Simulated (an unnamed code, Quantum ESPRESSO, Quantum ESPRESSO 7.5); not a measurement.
# Work function of Mo(100), 5 layers, one monolayer of Ga on top sites

How much energy does it take to lift an electron out of Mo(100), 5 layers, one monolayer of Ga on top sites, and how far do the settings matter?

Main program and level: Quantum ESPRESSO 7.5; plane-wave DFT, PBE, GBRV ultrasoft pseudopotentials (geometry and cross-check by the unnamed code with PAW datasets; geometry under PBE).

### Step 1. The structure

The cell holds 6 atoms: 5 Mo and 1 Ga. Cell: a = 3.150 Å, b = 3.150 Å, c = 25.300 Å, α = 90.0°, β = 90.0°, γ = 90.0°. It derives from Mo. Vacuum lies along c.

### Step 2. Geometry from the unnamed code

The geometry comes first, from a plane-wave PAW code, so that the later runs on this slab share one structure.

input.yaml

```yaml
crystal:
  lattice:
    - [3.15, 0.0, 0.0]
    - [0.0, 3.15, 0.0]
    - [0.0, 0.0, 25.3]
  atoms:
    - { symbol: Mo, position: [0.0, 0.0, 0.3280632411] }
    - { symbol: Mo, position: [0.5, 0.5, 0.3903162055] }
    - { symbol: Mo, position: [0.0, 0.0, 0.45256917] }
    - { symbol: Mo, position: [0.5, 0.5, 0.5148221344] }
    - { symbol: Mo, position: [0.0, 0.0, 0.5770750988] }
    - { symbol: Ga, position: [0.0, 0.0, 0.6861660079] }
kpoints:
  mp_grid: { grid: [8, 8, 1] }
hamiltonian:
  xc: pbe
scf:
  occupations: { method: fermi_dirac, width: 0.1 }
  convergence: { dr2_threshold: 1.0e-08 }
efield:
  axis: 3
  dipole_correction: true
  ramp_position: 0.97
  ramp_width: 0.04
relax:
  f_tol: 0.01
  constraints: [{ sites: [0, 1, 2] }]
output:
  write_potential: true
  write_density: true
  volumetric_format: npy
```

On the command line:

```console
> dft run input.yaml --threads 4 --pin off --max-ram 8192MiB --backend cpu --events-out ev --progress --plain --runs-dir out
```

Numbers of over 12 decimals in the logs are rounded to 6 here.

Output:

```text
Engine: dft, aarch64-unknown-linux-gnu
Pseudopotentials: kind: paw
Pseudopotential: Mo, paw, valence charge 14, recommended cutoff 420 eV (normal), Mo.paw
Pseudopotential: Ga, paw, valence charge 13, recommended cutoff 420 eV (normal), Ga.paw
Functional definition: PBE
  parameter kappa = 0.804
  parameter beta = 0.066725
  exchange = pbe_x(kappa = kappa, mu = beta*pi^2/3)
  correlation = pbe_c(beta = beta)
Crystal: 6 atoms, lattice volume = 251.039 Å³
Basis set: ecut = 420 eV, 4957 PW (Γ), exchange–correlation on 48×48×360 points (8 copies of the dense FFT grid, shifted against one another)
Bands: 50, of which v1, the nominal top of the filled ones, is band 42 counted from 1 (41 counted from 0)
Symmetry: 8 space group operations
Space group: P4mm (ITA 99), of the structure as read, at distance tolerance 6.3e-5 Å
k-points: 15 of 64
Non-local potential: Mo, projectors of the file, l = 0: 3, l = 1: 2, l = 2: 2, l = 3: 1
Non-local potential: Ga, projectors of the file, l = 0: 2, l = 1: 2, l = 2: 3, l = 3: 1
PAW form: soft (Blöchl's): semilocal exchange-correlation on the pseudo side does not see the compensation charge
PAW one-centre angular grid: Mo, 590 points (default); XC on 64 Gauss nodes
PAW one-centre angular grid: Ga, 590 points (default); XC on 64 Gauss nodes
Initial density: superposition of atomic densities (neutral atoms: chi_scale 0, normalization atom), corrected by the library's trained network
Initial wavefunctions: pseudopotential atomic-orbital guess
Functional: x = pbe(κ = 0.804, μ = 0.219515), c = pbe(β = 0.066725)
SCF iter   1: F=—  HF=-28559.113104 eV  |F-HF|=—  |Δ(HF+E_count)|=         —  Δρ=8.45e-3  dr2=2.50e0  ethr=1.77e-3  p=-0.026 e·Å  D=-1.89e-2 V/Å  ΔV_dip=0.48 eV  dr2_dipole=1.31e0  V_vac-E_F(+/−)=4.43/3.95 eV  ⟨swp⟩=8.3  Hψ=3212  notcnv=0
efield: sawtooth ramp at fractional position 0.9700 (set: `efield.ramp_position`, or a place that a band, a saddle search or an elastic batch's reference lends), width 0.0400; the density the first Hamiltonian is built on has a dipole p = -0.026 e·Å; the dipole correction subtracts the counter field D = -1.89e-2 V/Å, which shifts the + side's vacuum level by +0.48 eV against the − side's; the planar-averaged density in the ramp window peaks in size at 1.4e-5 e/Å³
preconditioner: auto → LDOS  [metal: Δε(μ)=0.055 eV  Ē_g=6.550 eV  σ=0.100 eV  W_gap=0.14  n_scr=54 (ndim 8)  ℏωp=15.4 eV  f_vac=0.501  D(μ)=6.65/eV (n_scr^D=44)  β→1.0]
SCF iter   2: F=—  HF=-28559.073245 eV  |F-HF|=—  |Δ(HF+E_count)|=   3.99e-2  Δρ=4.44e-3  dr2=1.19e-1  ethr=1.77e-3  p=-0.018 e·Å  D=-1.31e-2 V/Å  ΔV_dip=0.33 eV  dr2_dipole=1.02e-2  V_vac-E_F(+/−)=4.28/3.95 eV  ⟨swp⟩=2.1  Hψ=938  notcnv=0
SCF iter   3: F=—  HF=-28559.065228 eV  |F-HF|=—  |Δ(HF+E_count)|=   8.02e-3  Δρ=2.24e-3  dr2=3.04e-2  ethr=1.43e-4  p=-0.019 e·Å  D=-1.36e-2 V/Å  ΔV_dip=0.34 eV  dr2_dipole=2.10e-3  V_vac-E_F(+/−)=4.30/3.95 eV  ⟨swp⟩=2.3  Hψ=1142  notcnv=0
SCF iter   4: F=—  HF=-28559.062720 eV  |F-HF|=—  |Δ(HF+E_count)|=   2.51e-3  Δρ=2.75e-4  dr2=6.30e-4  ethr=3.66e-5  p=-0.019 e·Å  D=-1.35e-2 V/Å  ΔV_dip=0.34 eV  dr2_dipole=2.47e-4  V_vac-E_F(+/−)=4.29/3.95 eV  ⟨swp⟩=2.3  Hψ=963  notcnv=0
SCF iter   5: F=—  HF=-28559.062696 eV  |F-HF|=—  |Δ(HF+E_count)|=   2.39e-5  Δρ=8.58e-5  dr2=2.25e-5  ethr=7.59e-7  p=-0.019 e·Å  D=-1.34e-2 V/Å  ΔV_dip=0.34 eV  dr2_dipole=2.67e-6  V_vac-E_F(+/−)=4.29/3.95 eV  ⟨swp⟩=2.4  Hψ=1043  notcnv=0
SCF iter   6: F=—  HF=-28559.062725 eV  |F-HF|=—  |Δ(HF+E_count)|=   2.94e-5  Δρ=3.02e-5  dr2=5.02e-6  ethr=2.71e-8  p=-0.018 e·Å  D=-1.32e-2 V/Å  ΔV_dip=0.34 eV  dr2_dipole=6.41e-8  V_vac-E_F(+/−)=4.28/3.95 eV  ⟨swp⟩=2.5  Hψ=1270  notcnv=0
SCF iter   7: F=—  HF=-28559.062823 eV  |F-HF|=—  |Δ(HF+E_count)|=   9.75e-5  Δρ=9.20e-6  dr2=5.49e-7  ethr=6.05e-9  p=-0.018 e·Å  D=-1.32e-2 V/Å  ΔV_dip=0.33 eV  dr2_dipole=1.60e-7  V_vac-E_F(+/−)=4.28/3.95 eV  ⟨swp⟩=2.1  Hψ=1144  notcnv=0
SCF iter   8: F=—  HF=-28559.062823 eV  |F-HF|=—  |Δ(HF+E_count)|=   1.53e-7  Δρ=3.18e-6  dr2=6.45e-8  ethr=6.61e-10  p=-0.018 e·Å  D=-1.31e-2 V/Å  ΔV_dip=0.33 eV  dr2_dipole=1.29e-8  V_vac-E_F(+/−)=4.28/3.95 eV  ⟨swp⟩=2.3  Hψ=1080  notcnv=0
SCF iter   9: F=—  HF=-28559.062823 eV  |F-HF|=—  |Δ(HF+E_count)|=   5.88e-8  Δρ=1.46e-6  dr2=1.67e-8  ethr=1.20e-11  p=-0.018 e·Å  D=-1.31e-2 V/Å  ΔV_dip=0.33 eV  dr2_dipole=1.46e-10  V_vac-E_F(+/−)=4.28/3.95 eV  ⟨swp⟩=10.8  Hψ=5626  notcnv=0
SCF iter  10: F=-28559.062823 eV  HF=-28559.062823 eV  |F-HF|=7.53e-10  |Δ(HF+E_count)|=   5.72e-9  Δρ=7.38e-7  dr2=2.92e-9  ethr=1.20e-11  p=-0.018 e·Å  D=-1.31e-2 V/Å  ΔV_dip=0.33 eV  dr2_dipole=7.95e-11  V_vac-E_F(+/−)=4.28/3.95 eV  ⟨swp⟩=10.0  Hψ=4986  notcnv=0
SCF 1 converged in 10 iterations: F = -28559.062823 eV  dr2 = 2.92e-9
  greatest PAW one-centre occupation: 0.998 electrons in one spin orbital (limit 2), on the Mo atom at site 0 (counted from 0), in its partial waves of l = 0
relax step   1: F+E_penalty+E_count = -28559.06282294 eV  Δ(F+E_penalty+E_count) = +0.000e0 eV  max|allowed force component| = 9.565e-1 eV/Å  Δτ_max = 0.0000 Å  (10 SCF iters, accepted)
Initial density: handed on by an earlier stage of this run
Initial wavefunctions: those handed on with the density
iter 1 solved again at ethr=2.74e-3 eV; its pass at ethr=3.10e-3 eV (dr2=2.27e0 eV) is discarded
SCF iter   1: F=—  HF=-28559.193970 eV  |F-HF|=—  |Δ(HF+E_count)|=         —  Δρ=1.03e-2  dr2=2.33e0  ethr=2.74e-3  p=-0.018 e·Å  D=-1.31e-2 V/Å  ΔV_dip=0.33 eV  dr2_dipole=5.29e-1  V_vac-E_F(+/−)=4.33/4.00 eV  ⟨swp⟩=1.0  Hψ=2712  notcnv=0
efield: sawtooth ramp at fractional position 0.9700 (set: `efield.ramp_position`, or a place that a band, a saddle search or an elastic batch's reference lends), width 0.0400; the density the first Hamiltonian is built on has a dipole p = -0.018 e·Å; the dipole correction subtracts the counter field D = -1.31e-2 V/Å, which shifts the + side's vacuum level by +0.33 eV against the − side's; the planar-averaged density in the ramp window peaks in size at 6.1e-6 e/Å³
preconditioner: auto → LDOS  [metal: Δε(μ)=0.018 eV  Ē_g=6.639 eV  σ=0.100 eV  W_gap=0.04  n_scr=54 (ndim 8)  ℏωp=15.4 eV  f_vac=0.510  D(μ)=6.82/eV (n_scr^D=44)  β→1.0]
SCF iter   2: F=—  HF=-28559.138658 eV  |F-HF|=—  |Δ(HF+E_count)|=   5.53e-2  Δρ=2.57e-3  dr2=3.59e-2  ethr=2.74e-3  p=-0.020 e·Å  D=-1.44e-2 V/Å  ΔV_dip=0.36 eV  dr2_dipole=1.93e-4  V_vac-E_F(+/−)=4.32/3.95 eV  ⟨swp⟩=2.0  Hψ=812  notcnv=0
[...]
SCF iter   6: F=—  HF=-28559.166198 eV  |F-HF|=—  |Δ(HF+E_count)|=   5.92e-6  Δρ=1.76e-5  dr2=1.35e-6  ethr=1.39e-8  p=-0.018 e·Å  D=-1.31e-2 V/Å  ΔV_dip=0.33 eV  dr2_dipole=3.08e-8  V_vac-E_F(+/−)=4.29/3.96 eV  ⟨swp⟩=2.1  Hψ=1095  notcnv=0
SCF iter   7: F=—  HF=-28559.166291 eV  |F-HF|=—  |Δ(HF+E_count)|=   9.24e-5  Δρ=6.46e-6  dr2=2.40e-7  ethr=1.62e-9  p=-0.018 e·Å  D=-1.31e-2 V/Å  ΔV_dip=0.33 eV  dr2_dipole=4.13e-8  V_vac-E_F(+/−)=4.29/3.95 eV  ⟨swp⟩=2.6  Hψ=1155  notcnv=0
SCF iter   8: F=—  HF=-28559.166291 eV  |F-HF|=—  |Δ(HF+E_count)|=   2.56e-8  Δρ=2.90e-6  dr2=4.96e-8  ethr=2.89e-10  p=-0.018 e·Å  D=-1.31e-2 V/Å  ΔV_dip=0.33 eV  dr2_dipole=5.59e-9  V_vac-E_F(+/−)=4.29/3.95 eV  ⟨swp⟩=2.3  Hψ=1084  notcnv=0
SCF iter   9: F=—  HF=-28559.166291 eV  |F-HF|=—  |Δ(HF+E_count)|=   4.13e-8  Δρ=1.43e-6  dr2=1.73e-8  ethr=5.98e-11  p=-0.018 e·Å  D=-1.31e-2 V/Å  ΔV_dip=0.33 eV  dr2_dipole=5.66e-9  V_vac-E_F(+/−)=4.29/3.95 eV  ⟨swp⟩=2.0  Hψ=1124  notcnv=0
SCF iter  10: F=-28559.166291 eV  HF=-28559.166291 eV  |F-HF|=4.95e-10  |Δ(HF+E_count)|=  8.51e-10  Δρ=4.00e-7  dr2=1.38e-9  ethr=1.20e-11  p=-0.018 e·Å  D=-1.31e-2 V/Å  ΔV_dip=0.33 eV  dr2_dipole=4.13e-11  V_vac-E_F(+/−)=4.29/3.95 eV  ⟨swp⟩=10.1  Hψ=5101  notcnv=0
SCF 3 converged in 10 iterations: F = -28559.166291 eV  dr2 = 1.38e-9
relax step   3: F+E_penalty+E_count = -28559.16629082 eV  Δ(F+E_penalty+E_count) = -3.187e-2 eV  max|allowed force component| = 1.208e-1 eV/Å  Δτ_max = 0.0524 Å  (10 SCF iters, accepted)
[...]
relax step   4: F+E_penalty+E_count = -28559.16674786 eV  Δ(F+E_penalty+E_count) = -4.570e-4 eV  max|allowed force component| = 5.940e-2 eV/Å  Δτ_max = 0.0206 Å  (8 SCF iters, accepted)
SCF iter   1: F=—  HF=-28559.167161 eV  |F-HF|=—  |Δ(HF+E_count)|=         —  Δρ=6.68e-4  dr2=6.56e-3  ethr=1.31e-4  p=-0.019 e·Å  D=-1.34e-2 V/Å  ΔV_dip=0.34 eV  dr2_dipole=1.78e-3  V_vac-E_F(+/−)=4.29/3.95 eV  ⟨swp⟩=1.6  Hψ=1043  notcnv=0
efield: sawtooth ramp at fractional position 0.9700 (set: `efield.ramp_position`, or a place that a band, a saddle search or an elastic batch's reference lends), width 0.0400; the density the first Hamiltonian is built on has a dipole p = -0.019 e·Å; the dipole correction subtracts the counter field D = -1.34e-2 V/Å, which shifts the + side's vacuum level by +0.34 eV against the − side's; the planar-averaged density in the ramp window peaks in size at 6.1e-6 e/Å³
preconditioner: auto → LDOS  [metal: Δε(μ)=0.046 eV  Ē_g=6.623 eV  σ=0.100 eV  W_gap=0.11  n_scr=54 (ndim 8)  ℏωp=15.4 eV  f_vac=0.512  D(μ)=6.77/eV (n_scr^D=44)  β→1.0]
SCF iter   2: F=—  HF=-28559.167015 eV  |F-HF|=—  |Δ(HF+E_count)|=   1.46e-4  Δρ=2.86e-4  dr2=5.31e-4  ethr=7.90e-6  p=-0.018 e·Å  D=-1.33e-2 V/Å  ΔV_dip=0.34 eV  dr2_dipole=1.04e-4  V_vac-E_F(+/−)=4.29/3.96 eV  ⟨swp⟩=1.3  Hψ=874  notcnv=0
SCF iter   3: F=—  HF=-28559.166997 eV  |F-HF|=—  |Δ(HF+E_count)|=   1.85e-5  Δρ=2.38e-4  dr2=2.86e-4  ethr=6.39e-7  p=-0.018 e·Å  D=-1.33e-2 V/Å  ΔV_dip=0.34 eV  dr2_dipole=6.28e-6  V_vac-E_F(+/−)=4.29/3.96 eV  ⟨swp⟩=2.8  Hψ=1230  notcnv=0
SCF iter   4: F=—  HF=-28559.166969 eV  |F-HF|=—  |Δ(HF+E_count)|=   2.80e-5  Δρ=2.69e-5  dr2=2.84e-6  ethr=3.45e-7  p=-0.018 e·Å  D=-1.33e-2 V/Å  ΔV_dip=0.34 eV  dr2_dipole=3.92e-8  V_vac-E_F(+/−)=4.29/3.96 eV  ⟨swp⟩=2.0  Hψ=972  notcnv=0
SCF iter   5: F=—  HF=-28559.167062 eV  |F-HF|=—  |Δ(HF+E_count)|=   9.28e-5  Δρ=6.88e-6  dr2=2.55e-7  ethr=3.42e-9  p=-0.018 e·Å  D=-1.33e-2 V/Å  ΔV_dip=0.34 eV  dr2_dipole=8.05e-9  V_vac-E_F(+/−)=4.29/3.96 eV  ⟨swp⟩=3.1  Hψ=1272  notcnv=0
SCF iter   6: F=—  HF=-28559.167062 eV  |F-HF|=—  |Δ(HF+E_count)|=   1.33e-7  Δρ=2.48e-6  dr2=2.37e-8  ethr=3.08e-10  p=-0.018 e·Å  D=-1.33e-2 V/Å  ΔV_dip=0.34 eV  dr2_dipole=1.08e-9  V_vac-E_F(+/−)=4.29/3.96 eV  ⟨swp⟩=2.1  Hψ=1021  notcnv=0
SCF iter   7: F=-28559.167062 eV  HF=-28559.167062 eV  |F-HF|=2.87e-9  |Δ(HF+E_count)|=   2.95e-8  Δρ=1.01e-6  dr2=6.99e-9  ethr=1.20e-11  p=-0.018 e·Å  D=-1.33e-2 V/Å  ΔV_dip=0.34 eV  dr2_dipole=3.85e-9  V_vac-E_F(+/−)=4.29/3.96 eV  ⟨swp⟩=10.0  Hψ=5294  notcnv=0
SCF 5 converged in 7 iterations: F = -28559.167062 eV  dr2 = 6.99e-9
relax step   5: F+E_penalty+E_count = -28559.16706194 eV  Δ(F+E_penalty+E_count) = -3.141e-4 eV  max|allowed force component| = 1.387e-3 eV/Å  Δτ_max = 0.0091 Å  (7 SCF iters, accepted)
NSCF: frozen V_eff on 15 k-points
the band table was solved once a step of the walk had ended and its energy, with any forces and stress, was formed, with the checks that follow a solve (3210 applications of the Hamiltonian). They found nothing against the state; the energy, forces and stress were not computed again (output.eigenvalues in the input reference)
WARN: The output density's exchange-correlation potential varies sharply where the density is thin. Do not read a vacuum level from v_tot or v_xc, or from such a field of the output density. On a cell that repeats whose density bears no net charge and no dipole along the vacuum's axis use v_es (v_loc + v_h of the components); under efield.dipole_correction with no amplitude use v_es + v_field, which holds any externa [...]
SCF converged after 7 iterations
Free energy (F): -28559.167062 eV
Harris-Foulkes:  -28559.167062 eV  (|F-HF|=2.87e-9)
Internal energy: -28558.948648 eV  (E = F + TS)
E sigma→0 (E₀):  -28559.057855 eV
Entropy (-TS):   -0.218413 eV (-36.402 meV/atom)
Fermi energy:    4.796977 eV
Dipole field:    D = -0.013376 V/Å  (p = -0.018556 e·Å, saw-weighted, corrected)
Work function:   Φ+ = 4.2926 eV   Φ− = 3.9542 eV
Levels:          The Fermi level and band energies are counted from a zero that moves with the ramp; work functions are not
--- Per-component energies (eV) ---
  E_band       = -1490.987705
  E_kinetic    = 2310.353150
  E_local      = -102600.041285  (includes V_loc(G=0)·N_el)
  E_nonlocal   = 1138.686284
  E_hartree    = 49989.207113
  E_xc         = -980.477324
  E_vxc        = -1194.373204  (∫ρ·V_xc dr)
  E_paw        = -17991.112994  (= ΣΔE_a)
  E_vpaw       = -1123.949421  (= ΣTr[D̂ρ^β])
  E_aug_tail   = 0.000101  (compensation charges beyond the density's cutoff)
  E_efield     = 0.000124  (sawtooth field / dipole correction)
  E_vefield    = -0.075028  (∫n·V_field dr)
  E_ewald      = 39574.436183
  E_smearing   = -0.218413  (= −TS)
  E_closure    = -0.000000  (closes the sum)
  Σ components = -28559.167062   (vs F -28559.167062, Δ=0.00e0)
--- Forces (eV/Å), atoms counted from 1 ---
  atom   1  Mo     0.00000000    -0.00000000     1.23337347
  atom   2  Mo    -0.00000000     0.00000000    -1.03477836
  atom   3  Mo    -0.00000000     0.00000000    -0.20029631
  atom   4  Mo     0.00000000    -0.00000000     0.00138655
  atom   5  Mo    -0.00000000    -0.00000000    -0.00085680
  atom   6  Ga     0.00000000    -0.00000000     0.00117273
  max |Σ_I F_I| component: 1.27e-6 eV/Å
--- Band table (eV; the first three rows and the last of 15) ---
  k-point 0: bands = [... 38 lower, 4.0093, 4.0093, 4.5821, 4.6671, 4.7217, 4.7506, 4.7506, 6.0168, ... 4 higher]
  k-point 1: bands = [... 38 lower, 4.0829, 4.1377, 4.2156, 4.5084, 4.8839, 5.3692, 5.4020, 5.4304, ... 4 higher]
  k-point 2: bands = [... 38 lower, 3.8209, 3.9238, 4.0120, 4.8376, 5.2532, 5.4327, 5.5403, 5.6707, ... 4 higher]
  k-point 14: bands = [... 38 lower, 4.0255, 5.3195, 5.3195, 6.2558, 6.3316, 6.8272, 6.8400, 7.0095, ... 4 higher]
--- Relaxed structure (5 steps of the walk, 5 accepted, 0 SCFs on fresh bases) ---
  F+E_penalty+E_count = -28559.16706194 eV   max|allowed force component| = 1.387e-3 eV/Å
  atoms:
    - { symbol: Mo, position: [0.0, 0.0, 0.3280632411] }
    - { symbol: Mo, position: [0.500000, 0.500000, 0.3903162055] }
    - { symbol: Mo, position: [0.0, 0.0, 0.452569] }
    - { symbol: Mo, position: [0.500000, 0.500000, 0.516269] }
    - { symbol: Mo, position: [-5.602936578616561e-18, 0, 0.573485] }
    - { symbol: Ga, position: [-1.4696792758985265e-17, 0, 0.676748] }
```

Wall time 25 s (4 threads of Arm Neoverse V1, shared host); peak memory 0.67 GiB.

Relaxation path:

```tsv
step	energy less that of the first step (eV)	largest force component (eV/Å)
1	0.0000	0.9565
2	-0.0716	0.7907
3	-0.1035	0.1208
4	-0.1039	0.0594
5	-0.1042	0.0014
```

Forces are held to the 8 operations that the run works with; a distortion that breaks them can't arise in this run.

The atoms that moved most (Å):

```tsv
atom	dx	dy	dz	length
Ga6	0.000	0.000	-0.238	0.238
Mo5	0.000	0.000	-0.091	0.091
Mo4	0.000	0.000	0.037	0.037
```

The relaxation lowers the energy by 17 meV an atom. Held were the atoms numbered 1, 2 and 3; the forces quoted are those on the free ones.

Read from the output:

| Item | Value |
| --- | --- |
| free energy | -28559.1671 eV |
| energy at zero smearing | -28559.0579 eV |
| smearing term TS | 0.2184 eV |
| Fermi energy | 4.797 eV |
| symmetry operations | 8 |
| work function of the upper face | 4.293 eV |
| work function of the lower face | 3.954 eV |
| dipole along the normal | -0.01856 e·Å |

[end of part 1 of 6]

[Logs are printed without paths, hosts, clocks, repeated set-up lines and the standing remarks that a program may print on its own settings, such as how far it seeks lower states.]

[Hosts, paths, dates, database ids (printed as entryN), source tags and the programs' standing remarks are cut or masked in the printed files.]

[Maps of the electrostatic potential energy from the unnamed code leave out the sawtooth potential of an applied field or a dipole correction, so their vacuum need not be flat; planar profiles and work functions include it.]
